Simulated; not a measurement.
# Calculated records

## Ga2STe monolayer in a perpendicular field

The cell holds 4 atoms: 1 Te, 2 Ga and 1 S. Its edges and angles: a = 3.837 Å, b = 3.837 Å, c = 22.740 Å, α = 90.0°, β = 90.0°, γ = 120.0°. Vacuum lies along c.

| Property | Result |
| --- | --- |
| method | plane-wave DFT, r2SCAN-D4, built-in PAW (and 2 further levels or steps) |
| program | unnamed code |
| settings of one run | cutoff 500 eV, 12×12×1 k-mesh, smearing width 0.05 eV, 1 layers, stack Ga2STe monolayer, PAW set soft 2 |
| cost | 11 runs, 4 min in all on 4 threads of Intel Xeon Platinum 8488C (Sapphire Rapids), shared host (the runs of this entry) |
| notes | The program’s warnings: xc potential rough in thin density. Semilocal functionals give gaps that are too small, and excitons are not included. Spin-orbit coupling is left out, which matters for the bands of elements this heavy. |
| gap without field | 1.37 eV |
| ionisation energy, upper face | 5.59 eV |
| electron affinity, upper face | 4.21 eV |
| step between the vacuum levels | 0.565 eV |
| equivalent conductor thickness, atoms held | 6.72 Å |
| equivalent conductor thickness, atoms relaxed | 6.84 Å |

The induced dipole equals that of a perfect conductor 6.72 Å thick, while the outer atoms lie 4.74 Å apart; an out-of-plane ε follows only once a thickness t is chosen, by 1 − 1/ε = 6.72 Å / t. The two faces differ: the vacuum level above lies 0.56 eV higher than the one below.

[Hosts, paths, dates, database ids (printed as entryN), source tags and the programs' standing remarks are cut or masked in the printed files.]

[Maps of the electrostatic potential energy from the program leave out the sawtooth potential of an applied field or a dipole correction, so their vacuum need not be flat; planar profiles and work functions include it.]
